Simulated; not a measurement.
# How strongly the parts of twisted fluorographene bilayer, 52.66° (488 atoms) bind

How much energy holds the two parts of twisted fluorographene bilayer, 52.66° (488 atoms) together, how does it fall off with distance, and how much does it hang on the functional?

Calculated with an electronic-structure code; Kohn-Sham DFT, PBE+D3(BJ), PAW (set soft_2), plane waves.

### Step 1. Starting point

The cell holds 488 atoms: 244 C and 244 F. Its edges and angles: a = 20.307 Å, b = 20.307 Å, c = 25.140 Å, α = 90.0°, β = 90.0°, γ = 120.0°. It derives from CF (fluorographene). Fluorographene (a = 2.6 Å) under fluorographene (a = 2.6 Å), bilayer, commensurate cell of 61 unit cells a layer, twist 52.66 deg; facing planes 2.66 Å apart; 16 Å of vacuum; layers as built, displaced by a Gaussian of 0.01 Å. Regions: layer 1, 244 atoms (122 C and 122 F); layer 2, 244 atoms (122 C and 122 F). Vacuum lies along c.

### Step 2. Single point at the start

The forces at the start show how far the geometry lies from a minimum of this functional.

input.yaml

```yaml
crystal:
  lattice:
    - [20.3066, 0.0, 0.0]
    - [-10.1533, 17.58603, 0.0]
    - [0.0, 0.0, 25.14]
  atoms:
    - { symbol: C, position: [0.08711, 0.86379, 0.39234] }
    - { symbol: C, position: [0.09279, 0.79183, 0.37184] }
    - { symbol: F, position: [0.08785, 0.86397, 0.44673] }
    - { symbol: F, position: [0.09283, 0.79178, 0.31784] }
    - { symbol: C, position: [0.15321, 0.01089, 0.39215] }
    - { symbol: C, position: [0.15785, 0.93959, 0.37275] }
    - { symbol: F, position: [0.15222, 0.01065, 0.44744] }
    - { symbol: F, position: [0.15836, 0.93876, 0.31884] }
    - { symbol: C, position: [0.10405, 0.64963, 0.3919] }
    - { symbol: C, position: [0.10981, 0.57994, 0.37323] }
    - { symbol: F, position: [0.10418, 0.65018, 0.44746] }
    - { symbol: F, position: [0.10951, 0.57887, 0.31834] }
    - { symbol: C, position: [0.17, 0.79879, 0.39209] }
    - { symbol: C, position: [0.17426, 0.72653, 0.37285] }
    - { symbol: F, position: [0.16878, 0.79773, 0.44671] }
    - { symbol: F, position: [0.17493, 0.72735, 0.31809] }
    - { symbol: C, position: [0.23511, 0.94558, 0.39268] }
    - { symbol: C, position: [0.23984, 0.87436, 0.37309] }
    - { symbol: F, position: [0.23555, 0.94568, 0.44724] }
    - { symbol: F, position: [0.2406, 0.87405, 0.31862] }
    - { symbol: C, position: [0.12003, 0.43699, 0.39233] }
    - { symbol: C, position: [0.12524, 0.36559, 0.37301] }
    - { symbol: F, position: [0.12009, 0.4374, 0.44737] }
    - { symbol: F, position: [0.12564, 0.36603, 0.31899] }
    - { symbol: C, position: [0.18568, 0.58454, 0.39243] }
    - { symbol: C, position: [0.19078, 0.51325, 0.3732] }
    - { symbol: F, position: [0.18592, 0.58419, 0.44704] }
    - { symbol: F, position: [0.19138, 0.51306, 0.3179] }
    - { symbol: C, position: [0.25238, 0.7324, 0.39231] }
    - { symbol: C, position: [0.25719, 0.66175, 0.3729] }
    - { symbol: F, position: [0.2511, 0.7326, 0.44743] }
    - { symbol: F, position: [0.25641, 0.66026, 0.31839] }
    [... 450 atom lines left out ...]
    - { symbol: F, position: [0.54215, 0.27416, 0.68155] }
    - { symbol: F, position: [0.54837, 0.35097, 0.55286] }
    - { symbol: C, position: [0.55942, 0.50387, 0.6265] }
    - { symbol: C, position: [0.56415, 0.58038, 0.60751] }
    - { symbol: F, position: [0.55877, 0.50461, 0.68188] }
    - { symbol: F, position: [0.56511, 0.58054, 0.55264] }
kpoints:
  mp_grid: { grid: [3, 3, 1] }
hamiltonian:
  xc: pbe
  dispersion: d3bj
scf:
  occupations: { method: fixed }
output:
  forces: true
```

The run is started by

```console
$ dft run input.yaml --threads 32 --pin off --max-ram 143360MiB --backend cuda --events-out ev --progress --plain --runs-dir out
```

Numbers of over 12 decimals in the logs are rounded to 6 here.

What it wrote:

```text
[...]
Pseudopotentials: kind: paw
Pseudopotential: C, paw, valence charge 4, recommended cutoff 420 eV (normal), C.paw
Pseudopotential: F, paw, valence charge 7, recommended cutoff 420 eV (normal), F.paw
[... 5 lines on functional and potentials left out ...]
GPU FFT provider: cuFFT
GPU libraries: cuBLAS 13.8.1, cuFFT 12.4.0, cuSOLVER 12.3.2
GPU matrix products: emulated (plane waves: as basis.precision tells), large ones in fixed point in workspaces of 1.00 GiB
Crystal: 488 atoms, lattice volume = 8977.808 Å³
Basis set: ecut = 420 eV, 175279 PW (Γ), exchange–correlation on 288×288×360 points (8 copies of the dense FFT grid, shifted against one another)
Bands: 1830, of which v1, the nominal top of the filled ones, is band 1342 counted from 1 (1341 counted from 0)
Symmetry: 1 space group operations
Space group: P1 (ITA 1), of the structure as read, at distance tolerance 2.1e-4 Å
k-points: 5 of 9 (time reversal used)
[... 5 lines on functional and potentials left out ...]
Initial density: superposition of atomic densities (neutral atoms: chi_scale 0, normalization atom), corrected by the library's trained network
Initial wavefunctions: pseudopotential atomic-orbital guess
GPU buffer pool allocated for 3732480 grid points (all kernels)
GPU transforms: local potential and band sums: pruned to the plane-wave sphere, on 135×135×180
GPU projectors: on the FFT box's points about the atoms, with room for 2624464 of them (8 bands a pass); a geometry past the room, sums that fail their trial, or a want of GPU memory keeps the tables, and a block in half precision can take them where they are the faster
[...]
SCF iter   1: F=—  HF=-258227.464962 eV  |F-HF|=—  |Δ(HF+E_count)|=         —  Δρ=6.42e-3  dr2=1.63e0  ethr=1.77e-3  ⟨swp⟩=6.0  Hψ=34177  notcnv=0  defer=2426
preconditioner: auto → Resta (q_TF=auto, 2.231 Å⁻¹)  ε∞=2.2  [insulator: Δε(μ)=3.076 eV  Ē_g=18.197 eV  n_scr=1702 (ndim 8)  ℏωp=20.3 eV  f_vac=0.550  ε∞_Penn≈2.2  vacuum switching on, ρ_ref=2.4e-2 e/Å³]
SCF iter   2: F=—  HF=-258227.187122 eV  |F-HF|=—  |Δ(HF+E_count)|=   2.78e-1  Δρ=2.83e-3  dr2=3.61e-1  ethr=6.07e-5  ⟨swp⟩=2.0  Hψ=14487  notcnv=0  defer=2429
SCF iter   3: F=—  HF=-258227.215590 eV  |F-HF|=—  |Δ(HF+E_count)|=   2.85e-2  Δρ=1.26e-3  dr2=1.45e-1  ethr=1.35e-5  ⟨swp⟩=3.0  Hψ=13467  notcnv=0  defer=2190
automatic band count: iteration 3 solves 1782 bands in place of 1830: the levels show a gap, and the empty bands left out lie too high to hold charge; the band table lists the bands solved (type scf.n_extra_bands for more)
SCF iter   4: F=—  HF=-258227.200282 eV  |F-HF|=—  |Δ(HF+E_count)|=   1.53e-2  Δρ=2.81e-4  dr2=4.30e-3  ethr=5.39e-6  ⟨swp⟩=3.0  Hψ=12256  notcnv=0  defer=2190
SCF iter   5: F=—  HF=-258227.191125 eV  |F-HF|=—  |Δ(HF+E_count)|=   9.16e-3  Δρ=1.57e-4  dr2=1.49e-3  ethr=1.60e-7  ⟨swp⟩=2.0  Hψ=13462  notcnv=0  defer=2190
[...]
SCF iter   9: F=—  HF=-258227.202728 eV  |F-HF|=—  |Δ(HF+E_count)|=   1.36e-7  Δρ=1.46e-6  dr2=1.09e-7  ethr=6.77e-11  ⟨swp⟩=2.0  Hψ=13426  notcnv=0  defer=2168
SCF iter  10: F=-258227.202728 eV  HF=-258227.202728 eV  |F-HF|=2.29e-8  |Δ(HF+E_count)|=   5.59e-8  Δρ=5.24e-7  dr2=1.27e-8  ethr=3.73e-12  ⟨swp⟩=4.0  Hψ=21319  notcnv=0
SCF 1 converged in 10 iterations: F = -258227.202728 eV  dr2 = 1.27e-8
[...]
SCF converged after 10 iterations
Free energy (F): -258227.202728 eV
Harris-Foulkes:  -258227.202728 eV  (|F-HF|=2.29e-8)
Internal energy: -258227.202728 eV  (E = F + TS)
E sigma→0 (E₀):  -258227.202728 eV
Fermi energy:    -1.915316 eV
--- Per-component energies (eV) ---
[...]
Σ components = -258227.202728   (vs F -258227.202728, Δ=0.00e0)
--- Forces (eV/Å), atoms counted from 1 ---
[... 488 lines of forces left out ...]
  max |Σ_I F_I| component: 5.91e-4 eV/Å
```

Elapsed: 30 s, on 1 × NVIDIA GB200 with 32 threads of Arm Neoverse V2, shared host; peak memory 3.4 GiB; 66 s of CPU time.

The column dr2 measures how far the density is from self-consistency, as an energy; F and HF (Harris–Foulkes) agree once it is small.

The program notes that it cut back its plan to fit the GPU's memory.

The r.m.s. force at the start is 0.37 eV/Å.

### Step 3. Relaxation

The atoms are relaxed in the fixed cell, aiming at the force tolerance of the input.

input.yaml

```yaml
crystal:
  lattice:
    - [20.3066, 0.0, 0.0]
    - [-10.1533, 17.58603, 0.0]
    - [0.0, 0.0, 25.14]
  atoms:
    [... the 488 atom lines of step 2 ...]
kpoints:
  mp_grid: { grid: [3, 3, 1] }
hamiltonian:
  xc: pbe
  dispersion: d3bj
scf:
  occupations: { method: fixed }
output:
  forces: true
relax:
  f_tol: 0.05
  max_steps: 120
```

What it wrote:

```text
[...]
Crystal: 488 atoms, lattice volume = 8977.808 Å³
Basis set: ecut = 420 eV, 175279 PW (Γ), exchange–correlation on 288×288×360 points (8 copies of the dense FFT grid, shifted against one another)
Bands: 1830, of which v1, the nominal top of the filled ones, is band 1342 counted from 1 (1341 counted from 0)
Symmetry: 1 space group operations
[...]
k-points: 5 of 9 (time reversal used)
[...]
SCF iter   1: F=—  HF=-258227.464951 eV  |F-HF|=—  |Δ(HF+E_count)|=         —  Δρ=6.42e-3  dr2=1.63e0  ethr=1.77e-3  ⟨swp⟩=6.0  Hψ=34177  notcnv=0  defer=2426
[...]
SCF iter   4: F=—  HF=-258227.200310 eV  |F-HF|=—  |Δ(HF+E_count)|=   1.53e-2  Δρ=2.81e-4  dr2=4.30e-3  ethr=5.39e-6  ⟨swp⟩=3.0  Hψ=12256  notcnv=0  defer=2190
[...]
SCF iter   7: F=-258227.202726 eV  HF=-258227.202712 eV  |F-HF|=1.47e-5  |Δ(HF+E_count)|=   6.93e-5  Δρ=1.04e-5  dr2=4.36e-6  ethr=1.14e-9  ⟨swp⟩=3.0  Hψ=21123  notcnv=0
SCF 1 converged in 7 iterations: F = -258227.202726 eV  dr2 = 4.36e-6
[...]
relax step   1: F+E_penalty+E_count = -258227.20272643 eV  Δ(F+E_penalty+E_count) = +0.000e0 eV  max|allowed force component| = 1.576e0 eV/Å  Δτ_max = 0.0000 Å  (7 SCF iters, dr2 threshold 6.25e-5 eV, accepted)
[...]
relax step   2: F+E_penalty+E_count = -258228.79597016 eV  Δ(F+E_penalty+E_count) = -1.593e0 eV  max|allowed force component| = 9.536e-1 eV/Å  Δτ_max = 0.0641 Å  (7 SCF iters, dr2 threshold 1.00e-4 eV, accepted)
[...]
relax step   3: F+E_penalty+E_count = -258229.29666135 eV  Δ(F+E_penalty+E_count) = -5.007e-1 eV  max|allowed force component| = 8.379e-3 eV/Å  Δτ_max = 0.0304 Å  (6 SCF iters, dr2 threshold 5.68e-5 eV, accepted)
[...]
relax step   4: F+E_penalty+E_count = -258229.29666734 eV  Δ(F+E_penalty+E_count) = -5.988e-6 eV  max|allowed force component| = 8.225e-3 eV/Å  Δτ_max = 0.0000 Å  (5 SCF iters, accepted)
SCF converged after 5 iterations
Free energy (F): -258229.296667 eV
[...]
Internal energy: -258229.296667 eV  (E = F + TS)
E sigma→0 (E₀):  -258229.296667 eV
Fermi energy:    -1.917924 eV
[...]
--- Forces (eV/Å), atoms counted from 1 ---
[... 488 lines of forces left out ...]
  max |Σ_I F_I| component: 4.76e-5 eV/Å
--- Relaxed structure (4 steps of the walk, 4 accepted, 0 SCFs on fresh bases) ---
  F+E_penalty+E_count = -258229.29666734 eV   max|allowed force component| = 8.225e-3 eV/Å
  atoms:
[... 488 atom lines left out ...]
```

It took 85 s on 1 × NVIDIA GB200 with 32 threads; peak memory 3.5 GiB.

The relaxation converged after 4 steps, 2.09 eV below its start, with a largest force component of 0.0082 eV/Å.

### Step 4. Single point at the relaxed geometry

One more single point at the end of the walk gives the fuller output and checks the residual forces.

input.yaml

```yaml
crystal:
  lattice:
    - [20.3066, 0.0, 0.0]
    - [-10.1533, 17.58603, 0.0]
    - [0.0, 0.0, 25.14]
  atoms:
    - { symbol: C, position: [0.08737, 0.8633, 0.391] }
    - { symbol: C, position: [0.0928, 0.79226, 0.3714] }
    - { symbol: F, position: [0.08744, 0.86332, 0.44554] }
    - { symbol: F, position: [0.09274, 0.79224, 0.31685] }
    - { symbol: C, position: [0.15295, 0.01085, 0.39091] }
    - { symbol: C, position: [0.15837, 0.93978, 0.37134] }
    [... 476 atom lines left out ...]
    - { symbol: F, position: [0.54259, 0.27462, 0.6838] }
    - { symbol: F, position: [0.54834, 0.35087, 0.55497] }
    - { symbol: C, position: [0.5591, 0.504, 0.62874] }
    - { symbol: C, position: [0.56457, 0.58048, 0.60908] }
    - { symbol: F, position: [0.55905, 0.50407, 0.68329] }
    - { symbol: F, position: [0.56462, 0.58046, 0.55455] }
kpoints:
  mp_grid: { grid: [3, 3, 1] }
hamiltonian:
  xc: pbe
  dispersion: d3bj
scf:
  occupations: { method: fixed }
output:
  forces: true
  populations: true
  dos:
    method: { smearing: { sigma: 0.15 } }
    de: 0.1
    projected: { site_lists: { C: [C], F: [F] } }
  eigenvalues: true
  write_density: true
  write_potential: true
  volumetric_format: npy
```

What it wrote:

```text
[...]
GPU FFT provider: cuFFT
GPU libraries: cuBLAS 13.8.1, cuFFT 12.4.0, cuSOLVER 12.3.2
[...]
Crystal: 488 atoms, lattice volume = 8977.808 Å³
Basis set: ecut = 420 eV, 175279 PW (Γ), exchange–correlation on 288×288×360 points (8 copies of the dense FFT grid, shifted against one another)
Bands: 1830, of which v1, the nominal top of the filled ones, is band 1342 counted from 1 (1341 counted from 0)
Symmetry: 1 space group operations
[...]
k-points: 5 of 9 (time reversal used)
[...]
GPU buffer pool allocated for 3732480 grid points (all kernels)
[...]
SCF iter   1: F=—  HF=-258229.495020 eV  |F-HF|=—  |Δ(HF+E_count)|=         —  Δρ=6.20e-3  dr2=1.41e0  ethr=1.77e-3  ⟨swp⟩=6.6  Hψ=38120  notcnv=0  defer=2426
[...]
SCF iter  10: F=-258229.296579 eV  HF=-258229.296579 eV  |F-HF|=3.43e-8  |Δ(HF+E_count)|=   1.34e-7  Δρ=4.79e-7  dr2=1.12e-8  ethr=3.73e-12  ⟨swp⟩=30.6  Hψ=94116  notcnv=0
SCF 1 converged in 10 iterations: F = -258229.296579 eV  dr2 = 1.12e-8
[...]
WARN: The output density's exchange-correlation potential varies sharply where the density is thin. Do not read a vacuum level from v_tot or v_xc, or from such a field of the output density. On a cell that repeats whose density bears no net charge and no dipole along the vacuum's axis use v_es (v_loc + v_h of the components); [...]
SCF converged after 10 iterations
Free energy (F): -258229.296579 eV
[...]
Internal energy: -258229.296579 eV  (E = F + TS)
E sigma→0 (E₀):  -258229.296579 eV
Fermi energy:    -1.917916 eV
[...]
--- Forces (eV/Å), atoms counted from 1 ---
[... 488 lines of forces left out ...]
  max |Σ_I F_I| component: 3.14e-5 eV/Å
--- Band table (eV; the first three rows and the last of 5) ---
--- Löwdin populations: 488 sites ---
  site symbol       q [e]
[... 488 lines, one an atom, left out ...]
  spilling = 0.006775 (of n_electrons = 2684.000000)
```

The job ended after 77 s (1 × NVIDIA GB200 with 32 threads; peak memory 13 GiB; 3.3 min of CPU time).

The program notes that it cut back its work space to fit the memory limit and the exchange-correlation potential is rough where the density is thin.

Read from the output:

- free energy: -258229.2966 eV
- free energy per atom: -529.1584 eV/atom
- SCF cycles: 10
- r.m.s. force component: 0.00334 eV/Å
- longest force: 0.01419 eV/Å
- Fermi energy: -1.918 eV
- gap (highest filled to lowest empty level): 3.097 eV
- potential in mid-vacuum, over the Fermi level: 7.696 eV
- potential 4.5 Å over the upper face: 7.697 eV
- potential 4.5 Å under the lower face: 7.696 eV
- spilling of the projection: 0.006775

Löwdin charges by element (they lack the spilled electrons, 0.037 e an atom on average):

```csv
element,coordination,atoms,mean charge (e),spread,least,most
C,all,244,0.291,5.0e-4,0.29,0.291
F,all,244,-0.216,4.0e-4,-0.217,-0.215
```

By region:

```csv
region,atoms,mean length of the force (eV/Å)
layer 1,244,0.005
layer 2,244,0.005
```

Density of states as counts of states in windows of 1 eV (from the Fermi level), total and some projections:

```csv
from (eV),to (eV),total,F p,C p,C s
-14,-13,62.5,5.8,23.0,26.3
-13,-12,44.7,5.2,16.5,18.8
-12,-11,62.1,8.9,33.5,16.3
-11,-10,54.5,10.9,27.2,13.9
-10,-9,63.8,24.4,24.7,10.1
-9,-8,138.6,72.1,43.6,9.0
-8,-7,242.5,131.5,90.6,3.8
-7,-6,274.6,158.2,106.0,3.0
-6,-5,106.5,50.1,53.7,1.7
-5,-4,245.2,202.9,32.4,7.3
-4,-3,422.1,384.4,23.3,11.0
-3,-2,120.7,94.3,20.8,4.5
-2,-1,153.8,103.0,47.2,2.7
-1,0,67.5,34.6,31.9,0.6
0,1,2.2,0.9,1.2,0.0
1,2,0.0,0.0,0.0,0.0
2,3,0.1,0.0,0.0,0.0
3,4,15.0,3.3,9.5,0.2
4,5,40.1,9.2,25.7,0.5
```

With fixed occupations the program's Fermi level is the highest filled level; weight inside the gap is the broadening of levels at its edges.

Between -26 and -14 eV lie 623 more states.

Not all projections were asked for or kept, so they needn't add up to the total.

The levels nearest the highest filled one (over half full), pooled over k-points and spins:

```csv
level less the highest filled one (eV),occupation
-0.0471,2
-0.0471,2
-6.0e-4,2
-5.0e-4,2
-2.0e-4,2
0,2
3.10,0
3.21,0
3.21,0
3.21,0
3.36,0
3.40,0
```

Planar average of the electrostatic potential energy along the normal, with the Fermi level as zero, after a running mean with a triangular window 4 Å wide at its base:

```csv
height (Å),potential energy (eV)
0.0,7.70
0.7,7.70
1.4,7.70
2.1,7.70
2.8,7.70
3.6,7.70
4.3,7.70
5.0,7.69
5.7,7.48
6.4,6.22
7.1,3.78
7.8,-0.60
8.5,-5.24
9.2,-8.68
10.1,-8.24
10.8,-4.53
11.5,0.18
12.2,3.44
12.8,3.68
13.5,1.09
14.2,-3.65
14.9,-7.61
15.8,-9.07
16.5,-6.03
17.2,-1.60
17.9,3.06
18.6,5.83
19.3,7.33
20.0,7.68
20.7,7.70
21.4,7.70
22.2,7.70
22.9,7.70
23.6,7.70
24.3,7.70
25.0,7.70
```

The highest filled and lowest empty levels differ by 3.10 eV (on the run's k-points); a semilocal functional tends to put such gaps too low. Mean Löwdin charges: C +0.29, F -0.22 e (they miss 0.68 % of the electrons, so they add up to more than the cell's charge). Charges this small depend on the projection, at times even in sign. The potential stands 7.70 eV above the highest filled level over the upper face and 7.70 eV under the lower one, a reading of the ionisation potential at this level.

### Step 5. The lower part alone

The lower part (layer 1) is solved alone, atoms held, in the same cell.

input.yaml

```yaml
crystal:
  lattice:
    - [20.3066, 0.0, 0.0]
    - [-10.1533, 17.58603, 0.0]
    - [0.0, 0.0, 25.14]
  atoms:
    - { symbol: C, position: [0.08737, 0.8633, 0.391] }
    - { symbol: C, position: [0.0928, 0.79226, 0.3714] }
    - { symbol: F, position: [0.08744, 0.86332, 0.44554] }
    - { symbol: F, position: [0.09274, 0.79224, 0.31685] }
    - { symbol: C, position: [0.15295, 0.01085, 0.39091] }
    - { symbol: C, position: [0.15837, 0.93978, 0.37134] }
    [... 232 atom lines left out ...]
    - { symbol: F, position: [0.98888, 0.14212, 0.44529] }
    - { symbol: F, position: [0.9946, 0.071, 0.31672] }
    - { symbol: C, position: [0.05457, 0.28963, 0.39082] }
    - { symbol: C, position: [0.06009, 0.2186, 0.37127] }
    - { symbol: F, position: [0.05441, 0.28964, 0.44536] }
    - { symbol: F, position: [0.06021, 0.21866, 0.31673] }
kpoints:
  mp_grid: { grid: [3, 3, 1] }
hamiltonian:
  xc: pbe
  dispersion: d3bj
scf:
  occupations: { method: fermi_dirac, width: 0.05 }
output:
  forces: true
  eigenvalues: true
  write_density: true
  write_potential: true
  volumetric_format: npy
```

What it wrote:

```text
[...]
GPU FFT provider: cuFFT
GPU libraries: cuBLAS 13.8.1, cuFFT 12.4.0, cuSOLVER 12.3.2
[...]
Crystal: 244 atoms, lattice volume = 8977.808 Å³
Basis set: ecut = 420 eV, 175279 PW (Γ), exchange–correlation on 288×288×360 points (8 copies of the dense FFT grid, shifted against one another)
Bands: 915, of which v1, the nominal top of the filled ones, is band 671 counted from 1 (670 counted from 0)
Symmetry: 1 space group operations
[...]
k-points: 5 of 9 (time reversal used)
[...]
GPU buffer pool allocated for 3732480 grid points (all kernels)
[...]
SCF iter   1: F=—  HF=-129113.333222 eV  |F-HF|=—  |Δ(HF+E_count)|=         —  Δρ=4.22e-3  dr2=6.12e-1  ethr=1.77e-3  ⟨swp⟩=7.0  Hψ=19665  notcnv=0  defer=1071
[...]
SCF iter   7: F=—  HF=-129113.220624 eV  |F-HF|=—  |Δ(HF+E_count)|=   2.10e-6  Δρ=4.38e-6  dr2=6.79e-7  ethr=1.53e-9  ⟨swp⟩=2.0  Hψ=5620  notcnv=0  defer=1108
SCF iter   8: F=-129113.220628 eV  HF=-129113.220628 eV  |F-HF|=2.00e-7  |Δ(HF+E_count)|=   4.68e-6  Δρ=1.52e-6  dr2=8.85e-8  ethr=7.45e-12  ⟨swp⟩=32.2  Hψ=57275  notcnv=0
SCF 1 converged in 8 iterations: F = -129113.220628 eV  dr2 = 8.85e-8
[...]
SCF converged after 8 iterations
Free energy (F): -129113.220628 eV
[...]
Internal energy: -129113.220628 eV  (E = F + TS)
E sigma→0 (E₀):  -129113.220628 eV
Fermi energy:    -3.174167 eV
[...]
Σ components = -129113.220628   (vs F -129113.220628, Δ=0.00e0)
--- Forces (eV/Å), atoms counted from 1 ---
[... 244 lines of forces left out ...]
  max |Σ_I F_I| component: 3.80e-4 eV/Å
--- Band table (eV; the first three rows and the last of 5) ---
```

Wall time 26 s (1 × NVIDIA GB200 with 32 threads); peak memory 3.4 GiB; 99 s of CPU time.

(Continued in part 2 of 2.)

[Logs are printed without paths, hosts, clocks, repeated set-up lines and the standing remarks that a program may print on its own settings, such as how far it seeks lower states.]

[Hosts, paths, dates, database ids (printed as entryN), source tags and the programs' standing remarks are cut or masked in the printed files.]
